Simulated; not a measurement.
**Barriers and T(E) in SiC/Cd**

Is SiC/Cd a contact for electrons or for holes? The semiconductor is SiC zinc blende(111), undoped, with its far face capped by hydrogen, and the metal is Cd hcp(0001), in direct contact. After relaxation the nearest pair at the metal is Cd–Si at 3.07 Å, at a slant. The common net has a side of 3.097 Å, which strains the semiconductor by +0.0 % and the metal by +2.2 %, against typed lattice constants near PBE's. The first steps treat the bulk crystals alone.

Program: an electronic-structure code. Level of theory: PBE DFT, plane waves, PAW files, in the first sound run; inputs show where later runs differ. Results are calculated unless marked as measured.

## (1) Set-up

The structure is cubic, space group F-43m (No. 216). The conventional cell has a = 4.380 Å, b = 4.380 Å, c = 4.380 Å, α = 90.00°, β = 90.00°, γ = 90.00°. Si has 4 C at 1.90 Å nearest. C has 4 Si at 1.90 Å nearest. Farther neighbours are not listed.

Structure file:

```cif
data_structure
_symmetry_space_group_name_H-M 'P 1'
_symmetry_Int_Tables_number 1
_cell_length_a 3.0970
_cell_length_b 3.0970
_cell_length_c 7.5866
_cell_angle_alpha 90.000
_cell_angle_beta 90.000
_cell_angle_gamma 120.000
_cell_volume 63.02
loop_
_atom_site_label
_atom_site_type_symbol
_atom_site_fract_x
_atom_site_fract_y
_atom_site_fract_z
_atom_site_occupancy
Si1 Si 0.00000 0.00000 0.00000 1
C2 C 0.00000 0.00000 0.25000 1
Si3 Si 0.33333 0.66667 0.33333 1
C4 C 0.33333 0.66667 0.58333 1
Si5 Si 0.66667 0.33333 0.66667 1
C6 C 0.66667 0.33333 0.91667 1
```

## (2) The strained electrode, 6 atoms, electrode SiC zinc blende(111)

The electrode is held to the junction's net and relaxed along the normal; its spacing is used for the ideal lead layers.

input.yaml

```yaml
crystal:
  lattice:
    - [3.097, 0.0, 0.0]
    - [-1.5485, 2.6820806755, 0.0]
    - [0.0, 0.0, 7.5866014998]
  atoms:
    - { symbol: Si, position: [0.0, 0.0, 0.0] }
    - { symbol: C, position: [0.0, 0.0, 0.25] }
    - { symbol: Si, position: [0.3333333333, 0.6666666667, 0.3333333333] }
    - { symbol: C, position: [0.3333333333, 0.6666666667, 0.5833333333] }
    - { symbol: Si, position: [0.6666666667, 0.3333333333, 0.6666666667] }
    - { symbol: C, position: [0.6666666667, 0.3333333333, 0.9166666667] }
kpoints:
  mp_grid: { grid: [12, 12, 4] }
scf:
  occupations: { method: fermi_dirac, width: 0.1 }
  max_iter: 150
hamiltonian:
  xc: pbe
relax:
  f_tol: 0.01
  max_steps: 40
  cell: { fix: [a, b, angles] }
```

Command:

```bash
> dft run input.yaml --threads 4 --pin off --max-ram 16384MiB --backend cpu --events-out ev --progress --plain --runs-dir out
```

Numbers of over 12 decimals in the logs are rounded to 6 here.

The program printed:

```text
Engine: dft, aarch64-unknown-linux-gnu
Pseudopotentials: kind: paw
Pseudopotential: Si, paw, valence charge 4, recommended cutoff 420 eV (normal), Si.paw
Pseudopotential: C, paw, valence charge 4, recommended cutoff 420 eV (normal), C.paw
Functional definition: PBE
  parameter kappa = 0.804
  parameter beta = 0.066725
  exchange = pbe_x(kappa = kappa, mu = beta*pi^2/3)
  correlation = pbe_c(beta = beta)
Crystal: 6 atoms, lattice volume = 63.017 Å³
Basis set: ecut = 420 eV, 1225 PW (Γ), exchange–correlation on 48×48×108 points (8 copies of the dense FFT grid, shifted against one another)
Bands: 18, of which v1, the nominal top of the filled ones, is band 12 counted from 1 (11 counted from 0)
Symmetry: 18 space group operations
Space group: R3m (ITA 160), of the structure as read, at distance tolerance 4.0e-5 Å
k-points: 69 of 576 (time reversal used)
Non-local potential: Si, projectors of the file, l = 0: 2, l = 1: 2, l = 2: 2
Non-local potential: C, projectors of the file, l = 0: 2, l = 1: 2, l = 2: 1
PAW form: soft (Blöchl's): semilocal exchange-correlation on the pseudo side does not see the compensation charge
PAW one-centre angular grid: Si, 110 points (default); XC on 64 Gauss nodes
PAW one-centre angular grid: C, 110 points (default); XC on 64 Gauss nodes
Initial density: superposition of atomic densities (neutral atoms: chi_scale 0, normalization atom), corrected by the library's trained network
Initial wavefunctions: pseudopotential atomic-orbital guess
Functional: x = pbe(κ = 0.804, μ = 0.219515), c = pbe(β = 0.066725)
SCF iter   1: F=—  HF=-2661.480583 eV  |F-HF|=—  |Δ(HF+E_count)|=         —  Δρ=2.38e-3  dr2=3.80e-3  ethr=1.77e-3  ⟨swp⟩=5.7  Hψ=7146  notcnv=0
preconditioner: auto → none  [insulator: Δε(μ)=1.348 eV  Ē_g=11.854 eV  σ=0.100 eV  W_gap=1.00  n_scr=4 (ndim 8)  ℏωp=22.9 eV  f_vac=0.000  D(μ)=0.00/eV (n_scr^D=0)  ε∞_Penn≈4.7]
SCF iter   2: F=—  HF=-2661.480514 eV  |F-HF|=—  |Δ(HF+E_count)|=   6.86e-5  Δρ=5.54e-4  dr2=5.85e-5  ethr=1.58e-5  ⟨swp⟩=2.3  Hψ=2590  notcnv=0
SCF iter   3: F=—  HF=-2661.480679 eV  |F-HF|=—  |Δ(HF+E_count)|=   1.65e-4  Δρ=2.58e-4  dr2=1.20e-5  ethr=2.44e-7  ⟨swp⟩=2.8  Hψ=1980  notcnv=0
iter 4 did not close the SCF: its close was put off for the readings that it lacked (scf_convergence_deferred on its scf_iter line)
SCF iter   4: F=-2661.480725 eV  HF=-2661.480725 eV  |F-HF|=1.88e-7  |Δ(HF+E_count)|=   4.61e-5  Δρ=1.36e-5  dr2=5.17e-8  ethr=5.01e-8  ⟨swp⟩=2.0  Hψ=1946  notcnv=0
iter 5 did not close the SCF: its close was put off for the readings that it lacked (scf_convergence_deferred on its scf_iter line)
SCF iter   5: F=-2661.480725 eV  HF=-2661.480725 eV  |F-HF|=7.41e-10  |Δ(HF+E_count)|=   2.12e-7  Δρ=1.49e-6  dr2=9.24e-10  ethr=2.16e-10  ⟨swp⟩=2.0  Hψ=1968  notcnv=0
SCF iter   6: F=-2661.480725 eV  HF=-2661.480725 eV  |F-HF|=3.09e-11  |Δ(HF+E_count)|=  8.72e-10  Δρ=2.40e-7  dr2=2.16e-11  ethr=3.85e-12  ⟨swp⟩=1.4  Hψ=3467  notcnv=0
SCF 1 converged in 6 iterations: F = -2661.480725 eV  dr2 = 2.16e-11
  greatest PAW one-centre occupation: 0.643 electrons in one spin orbital (limit 2), on the C atom at site 5 (counted from 0), in its partial waves of l = 0
relax step   1: F+E_penalty+E_count = -2661.48072521 eV  Δ(F+E_penalty+E_count) = +0.000e0 eV  max|allowed force component| = 6.019e-4 eV/Å  Δτ_max = 0.0000 Å  P = -0.028 GPa  Ω = 63.017 Å³  fix = [a, b, alpha, beta, gamma]  reactions: a -0.015, b -0.015 GPa  (6 SCF iters, dr2 threshold 1.00e-7 eV, accepted)
Crystal: 6 atoms, lattice volume = 63.013 Å³
Initial density: handed on by an earlier stage of this run
Initial wavefunctions: those handed on with the density
iter 1 solved again at ethr=1.37e-9 eV; its pass at ethr=3.10e-3 eV (dr2=3.29e-7 eV) is discarded
SCF iter   1: F=—  HF=-2661.480711 eV  |F-HF|=—  |Δ(HF+E_count)|=         —  Δρ=2.20e-5  dr2=3.34e-7  ethr=1.37e-9  ⟨swp⟩=2.7  Hψ=6870  notcnv=0
preconditioner: auto → none  [insulator: Δε(μ)=1.373 eV  Ē_g=11.864 eV  σ=0.100 eV  W_gap=1.00  n_scr=4 (ndim 8)  ℏωp=22.9 eV  f_vac=0.000  D(μ)=0.00/eV (n_scr^D=0)  ε∞_Penn≈4.7]
SCF iter   2: F=—  HF=-2661.480735 eV  |F-HF|=—  |Δ(HF+E_count)|=   2.39e-5  Δρ=5.92e-6  dr2=1.72e-8  ethr=1.37e-9  ⟨swp⟩=2.0  Hψ=2070  notcnv=0
iter 3 did not close the SCF: its close was put off for the readings that it lacked (scf_convergence_deferred on its scf_iter line)
SCF iter   3: F=-2661.480735 eV  HF=-2661.480735 eV  |F-HF|=8.64e-11  |Δ(HF+E_count)|=   4.45e-9  Δρ=1.91e-6  dr2=1.30e-9  ethr=7.19e-11  ⟨swp⟩=2.1  Hψ=2054  notcnv=0
iter 4 did not close the SCF: its close was put off for the readings that it lacked (scf_convergence_deferred on its scf_iter line)
SCF iter   4: F=-2661.480735 eV  HF=-2661.480735 eV  |F-HF|=1.64e-11  |Δ(HF+E_count)|=  2.50e-11  Δρ=3.09e-7  dr2=2.37e-11  ethr=5.40e-12  ⟨swp⟩=2.0  Hψ=2072  notcnv=0
iter 5 did not close the SCF: its close was put off for the readings that it lacked (scf_convergence_deferred on its scf_iter line)
SCF iter   5: F=-2661.480735 eV  HF=-2661.480735 eV  |F-HF|=9.09e-13  |Δ(HF+E_count)|=  1.86e-11  Δρ=2.91e-8  dr2=3.26e-13  ethr=1.00e-12  ⟨swp⟩=1.0  Hψ=1242  notcnv=0
iter 6 did not close the SCF: its close was put off for the readings that it lacked (scf_convergence_deferred on its scf_iter line)
SCF iter   6: F=-2661.480735 eV  HF=-2661.480735 eV  |F-HF|=4.55e-13  |Δ(HF+E_count)|=  4.55e-13  Δρ=5.73e-9  dr2=1.10e-14  ethr=1.00e-12  ⟨swp⟩=1.0  Hψ=1242  notcnv=0
SCF iter   7: F=-2661.480735 eV  HF=-2661.480735 eV  |F-HF|=0.00e0  |Δ(HF+E_count)|=  1.36e-12  Δρ=1.24e-9  dr2=7.56e-16  ethr=1.00e-12  ⟨swp⟩=1.0  Hψ=2760  notcnv=0
SCF 2 converged in 7 iterations: F = -2661.480735 eV  dr2 = 7.56e-16
relax step   2: F+E_penalty+E_count = -2661.48073472 eV  Δ(F+E_penalty+E_count) = -9.504e-6 eV  max|allowed force component| = 1.022e-3 eV/Å  Δτ_max = 0.0000 Å  P = -0.011 GPa  Ω = 63.013 Å³  energy of the carried Pulay correction = +8.637e-6 eV  fix = [a, b, alpha, beta, gamma]  reactions: a -0.010, b -0.010 GPa  (7 SCF iters, dr2 threshold 7.10e-9 eV, accepted)
Initial wavefunctions: pseudopotential atomic-orbital guess (no wavefunctions were taken with the density)
iter 1 solved again at ethr=7.88e-8 eV; its pass at ethr=3.10e-3 eV (dr2=1.89e-5 eV) is discarded
SCF iter   1: F=—  HF=-2661.480711 eV  |F-HF|=—  |Δ(HF+E_count)|=         —  Δρ=4.10e-6  dr2=4.73e-9  ethr=7.88e-8  ⟨swp⟩=3.0  Hψ=10492  notcnv=0
eigensolver tolerance schedule: the retry pair's looser diagonalisation over-reported the residual by 3996.91 of it (diagonalisation noise at 0.11 of the residual, at the tolerance the schedule requests for it); recorded, not acted on — ethr = c·dr2/N_el stays at c = 1.0e-1
SCF iter   2: F=—  HF=-2661.480735 eV  |F-HF|=—  |Δ(HF+E_count)|=   2.40e-5  Δρ=2.24e-6  dr2=1.79e-9  ethr=1.97e-11  ⟨swp⟩=3.0  Hψ=2815  notcnv=0
SCF iter   3: F=—  HF=-2661.480735 eV  |F-HF|=—  |Δ(HF+E_count)|=  2.13e-10  Δρ=1.44e-6  dr2=6.54e-10  ethr=7.44e-12  ⟨swp⟩=1.0  Hψ=1242  notcnv=0
SCF iter   4: F=—  HF=-2661.480735 eV  |F-HF|=—  |Δ(HF+E_count)|=  4.27e-11  Δρ=9.20e-7  dr2=2.44e-10  ethr=2.73e-12  ⟨swp⟩=1.0  Hψ=1242  notcnv=0
SCF iter   5: F=—  HF=-2661.480735 eV  |F-HF|=—  |Δ(HF+E_count)|=  1.82e-12  Δρ=7.00e-7  dr2=1.37e-10  ethr=1.02e-12  ⟨swp⟩=1.0  Hψ=1242  notcnv=0
SCF iter   6: F=—  HF=-2661.480735 eV  |F-HF|=—  |Δ(HF+E_count)|=  9.09e-13  Δρ=5.39e-7  dr2=8.16e-11  ethr=1.00e-12  ⟨swp⟩=1.0  Hψ=1242  notcnv=0
iter 7 did not close the SCF: its close was put off for the readings that it lacked (scf_convergence_deferred on its scf_iter line)
SCF iter   7: F=-2661.480735 eV  HF=-2661.480735 eV  |F-HF|=1.82e-12  |Δ(HF+E_count)|=  9.09e-13  Δρ=2.86e-7  dr2=2.31e-11  ethr=1.00e-12  ⟨swp⟩=1.0  Hψ=1242  notcnv=0
iter 8 did not close the SCF: its close was put off for the readings that it lacked (scf_convergence_deferred on its scf_iter line)
SCF iter   8: F=-2661.480735 eV  HF=-2661.480735 eV  |F-HF|=4.55e-13  |Δ(HF+E_count)|=  9.09e-13  Δρ=1.04e-7  dr2=3.04e-12  ethr=1.00e-12  ⟨swp⟩=1.0  Hψ=1242  notcnv=0
iter 9 did not close the SCF: its close was put off for the readings that it lacked (scf_convergence_deferred on its scf_iter line)
SCF iter   9: F=-2661.480735 eV  HF=-2661.480735 eV  |F-HF|=4.55e-13  |Δ(HF+E_count)|=  9.09e-13  Δρ=3.64e-8  dr2=3.63e-13  ethr=1.00e-12  ⟨swp⟩=1.0  Hψ=1242  notcnv=0
iter 10 did not close the SCF: its close was put off for the readings that it lacked (scf_convergence_deferred on its scf_iter line)
SCF iter  10: F=-2661.480735 eV  HF=-2661.480735 eV  |F-HF|=1.36e-12  |Δ(HF+E_count)|=  4.55e-13  Δρ=3.81e-10  dr2=8.67e-17  ethr=1.00e-12  ⟨swp⟩=1.0  Hψ=1242  notcnv=0
SCF iter  11: F=-2661.480735 eV  HF=-2661.480735 eV  |F-HF|=9.09e-13  |Δ(HF+E_count)|=  9.09e-13  Δρ=4.02e-10  dr2=8.26e-17  ethr=1.00e-12  ⟨swp⟩=1.0  Hψ=2766  notcnv=0
SCF 3 converged in 11 iterations: F = -2661.480735 eV  dr2 = 8.26e-17
relax step   3: F+E_penalty+E_count = -2661.48073472 eV  Δ(F+E_penalty+E_count) = +2.274e-12 eV  max|allowed force component| = 1.022e-3 eV/Å  Δτ_max = 0.0000 Å  P = -0.012 GPa  Ω = 63.013 Å³  fix = [a, b, alpha, beta, gamma]  reactions: a -0.011, b -0.011 GPa  stress off target by 1.37e-2 GPa on what of the cell is left free  SCF on the basis re-selected at this cell (its energy is not comparable with the rows above)  (11 SCF iters)
basis re-selected at this cell: Δ(F+E_penalty+E_count) = +2.274e-12 eV, ΔP = -0.000 GPa vs the last step (what re-selecting the basis moved, of the pressure what is left beyond the Pulay correction that the steps carried, after the strain that the cell walked since its last selection, with what the two solves' SCF thresholds leave and, on support functions, any second-order correction that the steps lacked; it is no  [...]
SCF converged after 11 iterations
Free energy (F): -2661.480735 eV
Harris-Foulkes:  -2661.480735 eV  (|F-HF|=9.09e-13)
Internal energy: -2661.480680 eV  (E = F + TS)
E sigma→0 (E₀):  -2661.480708 eV
Entropy (-TS):   -0.000054 eV (-0.009 meV/atom)
Fermi energy:    10.071551 eV
--- Per-component energies (eV) ---
  E_band       = 82.509951
  E_kinetic    = 404.742827
  E_local      = -315.956988  (includes V_loc(G=0)·N_el)
  E_nonlocal   = 154.990211
  E_hartree    = 96.611039
  E_xc         = -315.708293
  E_vxc        = -327.066085  (∫ρ·V_xc dr)
  E_paw        = -1836.062422  (= ΣΔE_a)
  E_vpaw       = -27.422126  (= ΣTr[D̂ρ^β])
  E_aug_tail   = 0.000034  (compensation charges beyond the density's cutoff)
  E_ewald      = -850.097088
  E_smearing   = -0.000054  (= −TS)
  E_closure    = 0.000000  (closes the sum)
  Σ components = -2661.480735   (vs F -2661.480735, Δ=0.00e0)
--- Forces (eV/Å), atoms counted from 1 ---
  atom   1  Si    -0.00000000     0.00000000     0.00102225
  atom   2  C      0.00000000    -0.00000000    -0.00102214
  atom   3  Si    -0.00000000     0.00000000     0.00102225
  atom   4  C      0.00000000    -0.00000000    -0.00102214
  atom   5  Si    -0.00000000     0.00000000     0.00102225
  atom   6  C      0.00000000    -0.00000000    -0.00102214
  max |Σ_I F_I| component: 3.54e-7 eV/Å
--- Stress (GPa, compression-positive) ---
       -0.010601       0.000000      -0.000000
        0.000000      -0.010601      -0.000000
       -0.000000      -0.000000      -0.013740
  P = ⅓ Tr σ = -0.0116 GPa (-0.116 kbar)
--- Relaxed structure (2 steps of the walk, 2 accepted, 1 SCFs on fresh bases) ---
  F+E_penalty+E_count = -2661.48073472 eV   max|allowed force component| = 1.022e-3 eV/Å   (the final SCF, on the basis selected at the relaxed cell)
  cell:  # Å, volume = 63.0125 Å³
    - [3.097000, 0, 0]
    - [-1.548500, 2.682081, 0]
    - [0, 0, 7.586017]
  atoms:
    - { symbol: Si, position: [0, 0, -3.873759538431512e-6] }
    - { symbol: C, position: [0, 0, 0.250004] }
    - { symbol: Si, position: [0.333333, 0.666667, 0.333329] }
    - { symbol: C, position: [0.333333, 0.666667, 0.583337] }
    - { symbol: Si, position: [0.666667, 0.333333, 0.666663] }
    - { symbol: C, position: [0.666667, 0.333333, 0.916671] }
```

Wall time 7 s (4 threads of Arm Neoverse V1, shared host); peak memory 0.43 GiB; 27 s of CPU time.

Little changed from the start: no atom moved by 0.005 Å and no cell edge by 0.1 %.

Numbers from this step:

* free energy: -2661.4807 eV
* Fermi energy: 10.07 eV
* pressure: -0.01165 GPa

[end of part 1 of 4]

[Logs are printed without paths, hosts, clocks, repeated set-up lines and the standing remarks that a program may print on its own settings, such as how far it seeks lower states.]

[Hosts, paths, dates, database ids (printed as entryN), source tags and the programs' standing remarks are cut or masked in the printed files.]
